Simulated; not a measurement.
# 1T-CdI2 monolayer in a perpendicular field, part 2 of 2

What dipole does a perpendicular field induce in the 1T-CdI2 monolayer, and does the gap follow? A positive field points along +c.

Plane-wave DFT, PBE-D3(BJ), built-in PAW (set soft_1); PAW set soft_1.

So far, gap on the k-mesh (eV): step 2 (relaxation) 2.44.

**3. Atoms held, field 0**

A sawtooth potential applies the field, turning back in the middle of the vacuum. With the dipole correction the typed value is the field outside the slab. The induced dipole is small, so the SCF threshold is tight.

The cell differs from the one that the last finished run ended in (c 35.823 → 21.474 Å).

input.yaml

```yaml
crystal:
  lattice:
    - [4.2442261174, 0.0, 0.0]
    - [-2.1221130587, 3.6756076371, 0.0]
    - [0.0, 0.0, 21.4742180702]
  atoms:
    - { symbol: I, position: [0.6666666667, 0.3333333333, 0.4191072276] }
    - { symbol: Cd, position: [0.0, 0.0, 0.5] }
    - { symbol: I, position: [0.3333333333, 0.6666666667, 0.5808927724] }
kpoints:
  mp_grid: { grid: [12, 12, 1] }
  band_path:
    path: [[0, 0, 0], [0.5, 0, 0], [0.33333333, 0.33333333, 0], [0, 0, 0]]
    npoints: 16
hamiltonian:
  xc: pbe
  dispersion: d3bj
  pseudopotentials: { kind: paw, paw: { folder: soft_1 } }
scf:
  occupations: { method: fermi_dirac, width: 0.02585 }
  convergence: { dr2_threshold: 1.0e-10 }
efield:
  axis: 3
  dipole_correction: true
  ramp_position: 0.97
  ramp_width: 0.06
  amplitude: 0
output:
  dos: { projected: true, e_range: [-6, 5] }
  write_potential: true
  write_density: true
  volumetric_format: npy
  elf: true
```

Launch:

```
dft run input.yaml --threads 2 --pin off --max-ram 3072MiB --backend cpu --events-out ev --progress --plain --runs-dir out
```

Numbers of over 12 decimals in the logs are rounded to 6 here.

Output:

```text
[...]
Crystal: 3 atoms, lattice volume = 335.000 Å³
Basis set: ecut = 420 eV, 6533 PW (Γ)
Bands: 33, of which v1, the nominal top of the filled ones, is band 27 counted from 1 (26 counted from 0)
Symmetry: 6 space group operations
k-points: 19 of 144 (time reversal used)
[...]
SCF iter   1: F=—  HF=-23283.392719 eV  |F-HF|=—  |Δ(HF+E_count)|=         —  Δρ=1.11e-2  dr2=1.14e0  ethr=2.22e-3  p=0.000 e·Å  D=4.54e-14 V/Å  ΔV_dip=-0.00 eV  dr2_dipole=1.16e-10  V_vac-E_F(+/−)=4.87/4.87 eV  ⟨swp⟩=1.3  Hψ=4372  notcnv=0
efield: sawtooth ramp at fractional position 0.9700 (set: `efield.ramp_position`, or a place that a band, a saddle search or an elastic batch's reference lends), width 0.0600; the density the first Hamiltonian is built on has a dipole p = 0.000 e·Å; the dipole correction subtracts the counter field D = 4.54e-14 V/Å, which shifts the + side's vacuum level by -0.00 eV against the − side's; the planar-averaged density in the ramp window peaks in size at 6.9e-7 e/Å³
[...]
SCF iter   2: F=—  HF=-23283.077958 eV  |F-HF|=—  |Δ(HF+E_count)|=   3.15e-1  Δρ=5.81e-3  dr2=1.02e-1  ethr=2.12e-3  p=0.000 e·Å  D=3.25e-6 V/Å  ΔV_dip=-0.00 eV  dr2_dipole=2.83e-10  V_vac-E_F(+/−)=5.22/5.22 eV  ⟨swp⟩=4.0  Hψ=1211  notcnv=0  defer=3
[...]
SCF iter  12: F=-23283.055510 eV  HF=-23283.055510 eV  |F-HF|=4.73e-11  |Δ(HF+E_count)|=  2.55e-11  Δρ=2.98e-8  dr2=3.17e-12  ethr=1.00e-12  p=-0.000 e·Å  D=-8.44e-9 V/Å  ΔV_dip=0.00 eV  dr2_dipole=7.72e-15  V_vac-E_F(+/−)=5.04/5.04 eV  ⟨swp⟩=11.6  Hψ=2049  notcnv=0
SCF 1 converged in 12 iterations: F = -23283.055510 eV  dr2 = 3.17e-12
[...]
NSCF: frozen V_eff on 49 k-points
efield: sawtooth ramp at fractional position 0.9700 (kept from the solve that this one continues, or follows in the run), width 0.0600; the density the first Hamiltonian is built on has a dipole p = -0.000 e·Å; the dipole correction subtracts the counter field D = -8.44e-9 V/Å, which shifts the + side's vacuum level by +0.00 eV against the − side's; the planar-averaged density in the ramp window peaks in size at 6.4e-7 e/Å³
WARN: The output density's exchange-correlation potential varies sharply where the density is thin. Do not read a vacuum level from v_tot or v_xc, or from such a field of the output density. On a cell that repeats whose density bears no net charge and no dipole along the vacuum's axis use v_es (v_loc + v_h of the components); under efield.dipole_correction with no amplitude use v_es + v_field, which holds any externa [...]
SCF converged after 12 iterations
Free energy (F): -23283.055510 eV
[...]
Internal energy: -23283.055510 eV  (E = F + TS)
E sigma→0 (E₀):  -23283.055510 eV
Fermi energy:    -1.037823 eV
Dipole field:    D = 0.000000 V/Å  (p = 0.000000 e·Å, saw-weighted, corrected)
Work function:   Φ+ = 5.0409 eV   Φ− = 5.0409 eV
Levels:          The Fermi level and band energies are counted from a zero that moves with the ramp; work functions are not
[...]
--- Band table (eV; the first three rows and the last of 19) ---
  k-point 0: bands = [... 23 lower, -2.5555, -2.5555, -2.2786, -2.2786, 0.6033, 2.2744, 3.6220, 3.6485, ... 2 higher]
  k-point 1: bands = [... 23 lower, -2.8553, -2.6549, -2.4886, -2.2755, 0.8069, 2.5644, 3.5030, 3.6724, ... 2 higher]
  k-point 2: bands = [... 23 lower, -3.0698, -2.9571, -2.8793, -2.3024, 1.0832, 2.8810, 3.5431, 3.8082, ... 2 higher]
  k-point 18: bands = [... 23 lower, -4.5754, -4.3027, -2.9064, -2.9064, 0.7903, 3.7997, 3.7997, 5.2997, ... 2 higher]
```

The job ended after 11 s (2 threads of Intel Xeon 6975P-C (Granite Rapids), shared host; peak memory 0.74 GiB; 22 s of CPU time).

In the SCF lines HF is the Harris–Foulkes energy and dr2 the Hartree energy of the density residual, in eV; the loop may stop once dr2 is under the threshold and the program's other checks hold. Hψ counts applications of the Hamiltonian.

Numbers from this step:

```yaml
dipole_along_the_normal: 1.53e-7 e·Å
gap_along_the_path: 2.444 eV
smallest_direct_gap_along_the_path: 2.670 eV
ionisation_energy_upper_face: 6.278 eV
electron_affinity_upper_face: 3.834 eV
gap_the_smaller_of_path_and_mesh: 2.444 eV
```

Running mean over a fixed 2.5 Å (it still follows the layers) of the planar mean; the ramp of the sawtooth is left out. The electron's electrostatic potential energy less the Fermi level by z:

| z (Å) | electron's electrostatic potential energy less the Fermi level (eV) |
| --- | --- |
| 2.98 | 5.04 |
| 3.43 | 5.04 |
| 3.88 | 5.04 |
| 4.18 | 5.04 |
| 4.62 | 5.04 |
| 5.07 | 5.04 |
| 5.52 | 5.03 |
| 5.97 | 5.00 |
| 6.26 | 4.95 |
| 6.71 | 4.71 |
| 7.16 | 3.78 |
| 7.61 | 2.15 |
| 8.05 | 0.415 |
| 8.50 | -1.25 |
| 8.80 | -2.09 |
| 9.25 | -3.28 |
| 9.69 | -3.96 |
| 10.14 | -3.77 |
| 10.59 | -3.44 |
| 10.89 | -3.44 |
| 11.33 | -3.77 |
| 11.78 | -3.96 |
| 12.23 | -3.28 |
| 12.68 | -2.09 |
| 12.97 | -1.25 |
| 13.42 | 0.415 |
| 13.87 | 2.15 |
| 14.32 | 3.78 |
| 14.76 | 4.71 |
| 15.21 | 4.95 |
| 15.51 | 5.00 |
| 15.96 | 5.03 |
| 16.40 | 5.04 |
| 16.85 | 5.04 |
| 17.30 | 5.04 |
| 17.60 | 5.04 |
| 18.04 | 5.04 |
| 18.49 | 5.04 |

The density of states has structure finer than the step of the table below, so its rows give means over 0.2 eV, whole bins alone (the curve runs from -6 to 3.18 eV). Peaks (eV: height): -4.87: 11.2, -4.54: 17.9, -3.71: 4.47, -2.80: 7.75, -1.97: 6.72, -1.73: 13.8, -1.62: 6.73.

The density of states by energy, zero at the Fermi level of the run, which the smearing sets inside the gap; means over each step:

| energy (eV) | density of states (states/eV a cell) |
| --- | --- |
| -5.2 | 0 |
| -5.0 | 1.74 |
| -4.8 | 4.60 |
| -4.6 | 4.74 |
| -4.4 | 0 |
| -4.2 | 0.00465 |
| -4.0 | 1.64 |
| -3.8 | 2.54 |
| -3.6 | 1.91 |
| -3.4 | 1.67 |
| -3.2 | 1.92 |
| -3.0 | 3.07 |
| -2.8 | 4.64 |
| -2.6 | 3.62 |
| -2.4 | 2.67 |
| -2.2 | 2.55 |
| -2.0 | 4.75 |
| -1.8 | 8.43 |
| -1.6 | 5.64 |
| -1.4 | 3.78 |
| -1.2 | 0.513 |
| -1.0 | 0 |
| -0.8 | 0 |
| -0.6 | 0 |
| -0.4 | 0 |
| -0.2 | 0 |
| 0.0 | 0 |
| 0.2 | 0 |
| 0.4 | 0 |
| 0.6 | 0 |
| 0.8 | 0 |
| 1.0 | 0 |
| 1.2 | 0.257 |
| 1.4 | 1.22 |
| 1.6 | 1.65 |
| 1.8 | 2.86 |
| 2.0 | 2.40 |
| 2.2 | 1.28 |
| 2.4 | 0 |

Projected DOS per atom over height of the atomic layer and energy from the Fermi level. Layers: I Cd I from below.

Ten even steps from '_' (0.00 states/eV) to '@' (3.23 states/eV), each cell a mean:
```
______
______
..::..
..--..
__..__
______
______
______
______
______
..__..
@@__@@
**__**
==__==
**__**
::__::
--__--
..__..
::::::
::--::
______
______
```
Columns: height of the atomic layer (Å) from 9 to 12.5; rows upwards: energy from the Fermi level (eV) from -5.96 to 3.13.

The electronic bands at the labelled points (eV, zero at the Fermi level of the run, which the smearing sets inside the gap):

| point | band 24 | band 25 | band 26 | band 27 | band 28 | band 29 | band 30 | band 31 |
| --- | --- | --- | --- | --- | --- | --- | --- | --- |
| Γ | -1.52 | -1.52 | -1.24 | -1.24 | 1.64 | 3.31 | 4.66 | 4.69 |
| halfway | -2.45 | -2.10 | -1.89 | -1.33 | 2.00 | 3.92 | 4.94 | 5.17 |
| M | -2.77 | -2.54 | -1.73 | -1.46 | 1.21 | 3.86 | 4.99 | 5.07 |
| halfway | -3.08 | -2.84 | -1.85 | -1.72 | 1.62 | 4.54 | 5.04 | 5.39 |
| K | -3.54 | -3.26 | -1.87 | -1.87 | 1.83 | 4.84 | 4.84 | 6.34 |
| halfway | -2.91 | -2.15 | -1.82 | -1.62 | 2.12 | 4.55 | 4.60 | 5.24 |
| Γ | -1.52 | -1.52 | -1.24 | -1.24 | 1.64 | 3.31 | 4.66 | 4.69 |

ELF in the ca plane at fractional y = 0.000, with atoms of Cd within 0.2 Å of it. It is the smooth field of the valence electrons, not physical close to the nuclei.

Values, 6 rows by 16 columns, each cell a mean:
```
0.00 0.00 0.00 0.00 0.00 0.01 0.05 0.12 0.37 0.46 0.13 0.06 0.01 0.00 0.00 0.00
0.00 0.00 0.00 0.00 0.01 0.10 0.40 0.47 0.20 0.18 0.42 0.45 0.15 0.01 0.00 0.00
0.00 0.00 0.00 0.00 0.02 0.29 0.69 0.72 0.34 0.23 0.70 0.72 0.38 0.04 0.00 0.00
0.00 0.00 0.00 0.00 0.02 0.25 0.66 0.70 0.30 0.21 0.67 0.69 0.34 0.04 0.00 0.00
0.00 0.00 0.00 0.00 0.00 0.06 0.27 0.34 0.20 0.22 0.30 0.31 0.09 0.01 0.00 0.00
0.00 0.00 0.00 0.00 0.00 0.00 0.02 0.10 0.44 0.56 0.13 0.03 0.01 0.00 0.00 0.00
```
Columns run along c (16.0 Å, from fractional 0.09 to 0.83 of the cell), rows up along a (4.2 Å). Atoms in or near the plane, at fractional coordinates: Cd at (0.50, 0.00).

Electrostatic potential energy in the ca plane at fractional y = 0.000, with atoms of Cd within 0.2 Å of it. With pseudopotentials it is smooth inside the atoms' cores, unlike the true potential.

Ten even steps from '0' (-23 eV) to '9' (4 eV), each cell a mean:
```
99999999999999999999972000027899999999999999
99999999999999999999985100158999999999999999
99999999999999999999988655688899999999999999
99999999999999999988888888888888999999999999
99999999999999999987778999987778999999999999
99999999999999999987778999987778999999999999
99999999999999999988788888888778999999999999
99999999999999999998888777788889999999999999
99999999999999999999987411378999999999999999
99999999999999999999984000037999999999999999
99999999999999999999872000017899999999999999
```
Columns run along c (16.0 Å, from fractional 0.09 to 0.83 of the cell; values clipped at the 3rd and 97th percentile), rows up along a (4.2 Å). Atoms in or near the plane, at fractional coordinates: Cd at (0.50, 0.00).

Valence density in the ca plane at fractional y = 0.000, with atoms of Cd within 0.2 Å of it. It is the smooth field of the valence electrons, not physical close to the nuclei.

Ten steps, logarithmic in the rise over the least value, from '0' (0 e/Å³) to '9' (21 e/Å³), each cell a mean:
```
00000000000000000000013799731000000000000000
00000000000000000000012466421000000000000000
00000000000000000000111122111100000000000000
00000000000000000011111100011111000000000000
00000000000000000011111000011111000000000000
00000000000000000011211000011211000000000000
00000000000000000011111000011111000000000000
00000000000000000001111111111110000000000000
00000000000000000000011244211000000000000000
00000000000000000000012688621000000000000000
00000000000000000000013799841000000000000000
```
Columns run along c (16.0 Å, from fractional 0.09 to 0.83 of the cell), rows up along a (4.2 Å). Atoms in or near the plane, at fractional coordinates: Cd at (0.50, 0.00).

The gap is 2.44 eV, with the valence edge 6.28 eV and the conduction edge 3.83 eV under the upper vacuum level. Spin-orbit coupling, left out in this run, matters for the bands of elements this heavy.

**4. Single point, field 0.1 V/Å**

Edit input.yaml of step 3 so:

```diff
@@ -24,7 +24,6 @@
   dipole_correction: true
-  ramp_position: 0.97
-  ramp_width: 0.06
-  amplitude: 0
+  ramp_position: 0.9301
+  ramp_width: 0.1397
+  amplitude: 0.1
 output:
-  dos: { projected: true, e_range: [-6, 5] }
   write_potential: true
@@ -32,2 +31 @@
   volumetric_format: npy
-  elf: true
```

Output:

```text
[...]
Crystal: 3 atoms, lattice volume = 335.000 Å³
Basis set: ecut = 420 eV, 6533 PW (Γ)
Bands: 33, of which v1, the nominal top of the filled ones, is band 27 counted from 1 (26 counted from 0)
Symmetry: 6 space group operations
k-points: 19 of 144 (time reversal used)
[...]
k-point 0: bands = [... 23 lower, -2.5574, -2.5574, -2.2776, -2.2776, 0.6022, 2.2738, 3.3640, 3.8716, ... 2 higher]
  k-point 1: bands = [... 23 lower, -2.8566, -2.6564, -2.4880, -2.2748, 0.8058, 2.5633, 3.3590, 3.7234, ... 2 higher]
  k-point 2: bands = [... 23 lower, -3.0702, -2.9565, -2.8804, -2.3021, 1.0824, 2.8732, 3.4841, 3.7862, ... 2 higher]
  k-point 18: bands = [... 23 lower, -4.5701, -4.3030, -2.9165, -2.8967, 0.7898, 3.7908, 3.8059, 5.2955, ... 2 higher]
[key lines of the parts left out:]
SCF converged after 11 iterations
Free energy (F): -23283.057866 eV
Fermi energy:    -1.037773 eV
Dipole field:    D = 0.025455 V/Å  (p = 0.047125 e·Å, saw-weighted, corrected)
```

The job ended after 11 s (2 threads; peak memory 0.63 GiB; 21 s of CPU time).

The dipole is 0.0471 e·Å, and the gap 2.443 eV.

**5. Atoms held, field -0.1 V/Å**

Edit input.yaml of step 4 so:

```diff
@@ -26,3 +26,3 @@
   ramp_width: 0.1397
-  amplitude: 0.1
+  amplitude: -0.1
 output:
```

Output:

```text
[...]
Crystal: 3 atoms, lattice volume = 335.000 Å³
Basis set: ecut = 420 eV, 6533 PW (Γ)
Bands: 33, of which v1, the nominal top of the filled ones, is band 27 counted from 1 (26 counted from 0)
Symmetry: 6 space group operations
k-points: 19 of 144 (time reversal used)
[...]
k-point 0: bands = [... 23 lower, -2.5576, -2.5576, -2.2777, -2.2777, 0.6020, 2.2736, 3.3639, 3.8715, ... 2 higher]
  k-point 1: bands = [... 23 lower, -2.8568, -2.6565, -2.4881, -2.2750, 0.8056, 2.5631, 3.3589, 3.7232, ... 2 higher]
  k-point 2: bands = [... 23 lower, -3.0704, -2.9566, -2.8805, -2.3023, 1.0823, 2.8730, 3.4840, 3.7861, ... 2 higher]
  k-point 18: bands = [... 23 lower, -4.5703, -4.3031, -2.9167, -2.8968, 0.7896, 3.7906, 3.8058, 5.2953, ... 2 higher]
[key lines of the parts left out:]
SCF converged after 11 iterations
Free energy (F): -23283.057866 eV
Fermi energy:    -1.037933 eV
Dipole field:    D = -0.025455 V/Å  (p = -0.047125 e·Å, saw-weighted, corrected)
```

Wall time 11 s (2 threads); peak memory 0.62 GiB; 22 s of CPU time.

The dipole is -0.0471 e·Å, and the gap 2.443 eV.

**6. Response, atoms held**

This step: plane-wave DFT, PBE-D3(BJ), built-in PAW (set soft_1); response to a field along the normal, atoms held; PAW set soft_1.

The dipoles give the slope, and the difference of two potentials shows where the field is screened.

Numbers from this step:

```yaml
equivalent_conductor_thickness_p_eps_0ae: 5.466 Å
distance_between_the_outer_atoms: 3.474 Å
```

Table of dipole of the cell by applied field:

| applied field (V/Å) | dipole of the cell (e·Å) |
| --- | --- |
| -0.1000 | -0.0471 |
| 0.0000 | 1.5e-7 |
| 0.1000 | 0.0471 |

Local field over the applied field, running mean. From the potentials at -0.1 and 0.1 V/Å; running mean over 2.5 Å. The local field over applied field by z:

| z (Å) | local field over applied field |
| --- | --- |
| 4.5 | 0.998 |
| 5.0 | 0.995 |
| 5.5 | 0.986 |
| 6.0 | 0.959 |
| 6.5 | 0.896 |
| 7.0 | 0.779 |
| 7.5 | 0.620 |
| 8.0 | 0.446 |
| 8.5 | 0.282 |
| 9.0 | 0.169 |
| 9.5 | 0.125 |
| 10.0 | 0.125 |
| 10.5 | 0.131 |
| 11.0 | 0.131 |
| 11.5 | 0.125 |
| 12.0 | 0.126 |
| 12.5 | 0.173 |
| 13.0 | 0.290 |
| 13.5 | 0.455 |
| 14.0 | 0.629 |
| 14.5 | 0.786 |
| 15.0 | 0.901 |
| 15.5 | 0.961 |
| 16.0 | 0.986 |
| 16.5 | 0.995 |
| 17.0 | 0.999 |

Electrons, planar mean, per unit field. The induced electron density by z:

| z (Å) | induced electron density (e/Å³ per V/Å) |
| --- | --- |
| 4.5 | 6.0e-6 |
| 5.0 | 2.0e-5 |
| 5.5 | 6.4e-5 |
| 6.0 | 1.9e-4 |
| 6.5 | 5.4e-4 |
| 7.0 | 0.00134 |
| 7.5 | 0.00273 |
| 8.0 | 0.00326 |
| 8.5 | 0.00153 |
| 9.0 | 8.3e-4 |
| 9.5 | -1.8e-4 |
| 10.0 | -0.00115 |
| 10.5 | -5.5e-4 |
| 11.0 | 6.0e-4 |
| 11.5 | 0.00112 |
| 12.0 | 1.4e-4 |
| 12.5 | -8.9e-4 |
| 13.0 | -0.00161 |
| 13.5 | -0.00330 |
| 14.0 | -0.00266 |
| 14.5 | -0.00129 |
| 15.0 | -5.1e-4 |
| 15.5 | -1.8e-4 |
| 16.0 | -6.0e-5 |
| 16.5 | -1.9e-5 |
| 17.0 | -5.6e-6 |

The smaller of the gaps on the path and on the k-mesh, counted as 0 under 0.03 eV. The gap stays at 2.44 eV for applied field from -0.1 to 0.1 V/Å.

By hand: between -0.1 and 0.1 V/Å the dipole changes by 0.09425 e·Å, a slope of 0.4712 e·Å²/V. A perfect conductor of thickness t has p = ε₀AEt, so t = 180.95 × 0.4712 / 15.600 = 5.47 Å (e/ε₀ = 180.95 V·Å, A in Å²).

The induced dipole is that of a conductor 5.47 Å thick.

**7. Summary of results**

```yaml
gap_without_field: 2.44 eV
ionisation_energy_upper_face: 6.28 eV
electron_affinity_upper_face: 3.83 eV
equivalent_conductor_thickness_atoms_held: 5.47 Å
```

The induced dipole equals that of a perfect conductor 5.47 Å thick, while the outer atoms lie 3.47 Å apart; an out-of-plane ε follows only once a thickness t is chosen, by 1 − 1/ε = 5.47 Å / t. The gap stays within 0.01 eV of 2.44 eV over the fields run, up to 0.1 V/Å in size. Semilocal functionals give gaps that are too small, and excitons are not included. Spin-orbit coupling is left out, which matters for the bands of elements this heavy.

[Logs are printed without paths, hosts, clocks, repeated set-up lines and the standing remarks that a program may print on its own settings, such as how far it seeks lower states.]

[Hosts, paths, dates, database ids (printed as entryN), source tags and the programs' standing remarks are cut or masked in the printed files.]

[Maps of the electrostatic potential energy from the program leave out the sawtooth potential of an applied field or a dipole correction, so their vacuum need not be flat; planar profiles and work functions include it.]
